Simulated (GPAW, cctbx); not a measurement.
# Bonding in YSi2 as X-rays see it

Question: by how much does bonding change the X-ray structure factors of YSi2, how firmly does DFT give the change, and what does a routine refinement make of it?

The structure was built from the AlB2 structure type, with a starting volume within about 10 % of a database entry's, and then relaxed; it need not be the stable form. All numbers below are calculated.

## 1. Relax the structure

The density hangs on the geometry, so cell and atoms are relaxed first, with the symmetry held. The cutoff is set higher than for the density because stress converges slowly with plane waves.

Settings: GPAW 26.7.0, PBE, 570 eV, 6×6×4 k-points (along the axes of the calculation cell), Fermi–Dirac width 0.1 eV, BFGS to 0.03 eV/Å.

```text
cell
1.0
     3.955710854    0.000000000    0.000000000
    -1.977855427    3.425746089    0.000000000
     0.000000000    0.000000000    4.369963123
Y Si
1 2
Direct
0.000000000 0.000000000 0.000000000
0.333333333 0.666666667 0.500000000
0.666666667 0.333333333 0.500000000
```

```console
$ OMP_NUM_THREADS=1 mpirun -n 4 gpaw python run.py > gpaw.log
```

```text
BFGS:    0      -16.963563        1.150310
BFGS:    1      -16.990201        1.100697
BFGS:    2      -17.146336        0.492995
BFGS:    3      -17.164425        0.184941
BFGS:    4      -17.165540        0.155186
BFGS:    5      -17.168311        0.003087
cell  4.0723 4.0723 4.0128  90.00 90.00 120.00
volume 57.631 A^3, largest force 0.000 eV/A, largest stress 0.03 GPa
```

After 5 steps the volume has changed by -2.7 % and the energy by -0.205 eV; the largest stress left is 0.03 GPa. It took 16 s on 4 cores of Arm Neoverse V2 (shared host), peak memory 0.86 GiB.

Relaxed structure: P6/mmm (no. 191), a = 4.0723 Å, b = 4.0723 Å, c = 4.0128 Å, α = 90.00°, β = 90.00°, γ = 120.00°.

| atom | mult. | x | y | z |
| --- | --- | --- | --- | --- |
| Y1 | 1 | 0 | 0 | 0 |
| Si1 | 2 | 1/3 | 2/3 | 1/2 |

## 2. Density and charge transfer

X-rays see the whole electron density, so the PAW density is rebuilt with its core regions. Subtracting spherical free atoms from the same code cancels the cores and leaves the deformation density Δρ, the part due to bonding.

Settings: PBE, 450 eV, 6×7×7 k-points (along the axes of the calculation cell), Fermi–Dirac width 0.1 eV; primitive cell of 3 atoms.

```console
$ OMP_NUM_THREADS=1 mpirun -n 4 gpaw python run.py > gpaw.log
```

```text
|iter:   1|       0s |  -17.227754 | +0.07 |       |
|iter:   2|       0s |  -17.199068 | -1.87 | -1.23 |
|iter:   3|       0s |  -17.093685 | -1.20 | -1.26 |
...
|iter:   6|       0s |  -17.091489c| -5.57 | -3.13 |
|iter:   7|       1s |  -17.091490c| -7.00 | -3.67 |
|iter:   8|       1s |  -17.091490c| -7.63c| -4.34c|
```

```text
grid (40, 40, 40)  electrons 67.000  moved by bonding 0.466 e
deformation density beyond 0.5 A of the nuclei: max 0.087, min -0.066 e/A^3
atom        x       y       z   Voronoi charge  moment
Y 1    0.0000  0.0000  0.0000      0.242       0.00
Si2    0.5000  0.3333  0.6667     -0.121       0.00
Si3    0.5000  0.6667  0.3333     -0.121       0.00
mean inner potential of superposed free atoms 19.630 V
total magnetic moment 0.000 muB
```

Deformation density in a plane through the shortest contact of the Si atom at the origin, in 0.01 e/Å³ (clipped at ±99); x from -1.6 to 4.0 Å, y from 2.4 down to -2.4 Å:

```text
 -6   .  -4  -2   1   1   0   0   0   0   1   1  -2  -4   .  -6
  .   .   .  -6  -1   0   0   0   0   0   0  -1  -6   .   .   .
 -6   .  -3   0   2   1   0   0   0   0   1   2   0  -3   .  -6
 -3  -1   4   7   5   1   0   1   1   0   1   5   7   4  -1  -3
  1   3   7   6   1  -3  -1   2   2  -1  -3   1   6   7   3   1
  1   2   0  -3   .  -5  -3   5   5  -3  -5   .  -3   0   2   1
  0   0  -4  -6   .   .  -2   7   7  -2   .   .  -6  -4   0   0
  1   2   0  -3   .  -5  -3   5   5  -3  -5   .  -3   0   2   1
  1   3   7   6   1  -3  -1   2   2  -1  -3   1   6   7   3   1
 -3  -1   4   7   5   1   0   1   1   0   1   5   7   4  -1  -3
 -6   .  -3   0   2   1   0   0   0   0   1   2   0  -3   .  -6
  .   .   .  -6  -1   0   0   0   0   0   0  -1  -6   .   .   .
 -6   .  -4  -2   1   1   0   0   0   0   1   1  -2  -4   .  -6
```

Atoms in or within 0.15 Å of the plane: Si (3.5, -2.0), Si (3.5, 2.0), Si (0.0, 0.0), Si (2.4, 0.0), Si (-1.2, -2.0), Si (-1.2, 2.0) Å. Dots mark points within about 0.45 Å of a nucleus; large values next to them are atomic features.

Si gains most (-0.12 e) and Y loses most (+0.24 e), as electronegativity suggests. Such charges fall far short of formal ones, since overlapping free atoms already put density on their neighbours. Along the shortest contact from the Si atom at the map's origin, Si–Si at 2.35 Å, Δρ is +0.09 e/Å³ at the midpoint: a bond charge, the mark of covalency. At the midpoints of other shortest contacts it is 0.00 (Y–Si, 3.09 Å) e/Å³. Point values carry grid noise of about 0.01 e/Å³. The run needed 8 iterations, 4.3 s.

## 3. From the density to structure factors

The Fourier components of Δρ, added to those of the free atoms, give the static X-ray structure factors; the Mott–Bethe relation turns them into the Fourier components V of the potential that fast electrons feel.

```text
static structure factors of the conventional cell: F in electrons, V (Mott-Bethe) in volts
   h  k  l      d  |F| table  |F| free   |F| DFT   change   |V| free  |V| DFT  change %
   0  0  1  4.0128    11.232    11.221    11.009   -0.212     0.283    0.012    -95.9
   1  0  0  3.5267    22.295    22.299    22.213   -0.086     2.672    2.757      3.2
   1  0  1  2.6490    41.030    41.040    41.001   -0.039     6.675    6.697      0.3
   1  1  0  2.0362    46.538    46.531    46.387   -0.144     6.749    6.797      0.7
   0  0  2  2.0064    46.281    46.273    46.073   -0.201     6.636    6.700      1.0
   1  1  1  1.8158    10.416    10.421    10.598    0.177     0.152    0.105    -30.5
   2  0  0  1.7634    18.711    18.720    18.897    0.177     1.553    1.509     -2.8
   1  0  2  1.7439    18.623    18.635    18.686    0.051     1.540    1.527     -0.8
   2  0  1  1.6144    34.236    34.245    34.129   -0.115     3.887    3.911      0.6
   1  1  2  1.4291    40.062    40.061    40.044   -0.017     4.376    4.379      0.1
   0  0  3  1.3376     8.949     9.016     8.968   -0.048     0.282    0.289      2.4
   2  1  0  1.3330    16.380    16.428    16.363   -0.065     1.211    1.221      0.8
   2  0  2  1.3245    16.327    16.376    16.399    0.023     1.203    1.200     -0.3
   2  1  1  1.2650    30.448    30.454    30.469    0.015     2.869    2.868     -0.1
```

The largest X-ray change is -0.21 e on 001, 1.9 % of |F|. For electrons V goes as (Z − F)/g², so a change of F counts against Z − F, which is small at low angle and wherever the atoms' terms cancel: |V| of 001 moves by -95.9 % (0.28 to 0.01 V) against -1.9 % in |F|. These compare absolute values; so weak a component may also change sign. The last three rows still change by up to 0.07 e; the table stops while the angles are still low. The tabulated Hartree–Fock atoms differ from the free DFT atoms by up to 0.07 e, so the choice of reference atom matters too.

## 4. Which functional?

The same geometry is run with other functionals, to see whether the bonding signal is larger than the spread between approximations. Free atoms are LDA for LDA and PBE otherwise; meta-GGAs and hybrids keep PBE cores. Any other changed setting is in the row's label.

```csv
run,ΔF 001 (e),ΔF 002 (e),ΔF 111 (e),q(Si) (e),moved (e),time
PBE,-0.212,-0.201,+0.177,-0.121,0.466,4.3 s
LDA,-0.216,-0.192,+0.171,-0.119,0.458,4 s
revPBE,-0.210,-0.208,+0.186,-0.124,0.493,4.3 s
r2SCAN,-0.239,-0.247,+0.208,-0.148,0.539,20 s
PBE 300 eV,-0.213,-0.201,+0.177,-0.120,0.460,4.1 s
PBE 650 eV,-0.212,-0.201,+0.177,-0.120,0.471,6 s
PBE 2×3×3,-0.346,-0.234,+0.172,-0.150,0.490,3.3 s
PBE 150 eV (unsound),-0.217,-0.203,+0.183,-0.120,0.450,3 s
```

At the base's settings ΔF(001) spans -0.239 to -0.210 e, a spread of 14 % of the PBE value; over the three listed reflections the spread is at most 27 %, so the sign holds and the size hangs on the functional. The run marked unsound (cutoff far too low) misses ΔF(001) by 0.005 e. Times are from shared hosts.

## 5. Refining ordinary atoms against data with bonding

Routine crystallography fits spherical atoms. To see the bias, intensities are simulated from tabulated atoms plus the DFT change ΔF, so that bonding alone can misfit (1894 reflections of the full sphere, merged to the counts below, to 0.5 Å, 0.5 % proportional noise plus counting noise, assumed isotropic U as listed, Δρ smeared by the mean U) and refined with cctbx over different ranges.

| range | data | R1 | GooF | U Y1 (true 0.0029) | U Si1 (true 0.0041) | largest shift (Å) | Δρ max, min (e/Å³) |
| --- | --- | --- | --- | --- | --- | --- | --- |
| all data | 127 | 0.0022 | 1.25 | 0.0029 | 0.0040 | 0.0000 | 0.08, -0.12 |
| low resolution, d > 0.84 | 35 | 0.0025 | 1.85 | 0.0028 | 0.0039 | 0.0000 | 0.06, -0.06 |
| high order, d < 0.75 | 80 | 0.0018 | 0.92 | 0.0029 | 0.0041 | 0.0000 | 0.07, -0.08 |
| occupancies free, d > 0.7 | 54 | 0.0024 | 1.55 | 0.0028 | 0.0039 | 0.0000 | 0.07, -0.06 |

With all data GooF is 1.25, diluted by the many high-angle data; the misfit shows at low resolution; the top residual peak, near noise level, lies 2.04 Å from Y and 2.04 Å from Y. No U is off by more than 3 s.u. at low resolution. Symmetry fixes every coordinate, so the shifts are zero by construction. With Y1 held at 1 and the scale free, the other occupancies refine to Si1 0.997(0.002), within three s.u. of full.

## 6. Answer

Bonding moves 0.47 e in the primitive cell of YSi2 and changes the structure factors of the conventional cell in the table above by at most 0.21 e (001, 1.9 %). The shortest bond, Si–Si, has Δρ = +0.09 e/Å³ at its midpoint, a covalent bond charge. At the base's settings ΔF(001) spans -0.239 to -0.210 e, a spread of 14 % of the PBE value; over the three listed reflections the spread is at most 27 %, so the sign holds and the size hangs on the functional. With all data GooF is 1.25, diluted by the many high-angle data. Limits: static density, frozen cores, no spin–orbit coupling.

[Outputs are excerpts: Python notices, other lines and further rows are left out; steps that failed or that the build refused (PBEsol, TPSS) are not shown.]

[Logs are printed without paths, hosts, clocks, repeated set-up lines and the standing remarks that a program may print on its own settings, such as how far it seeks lower states.]
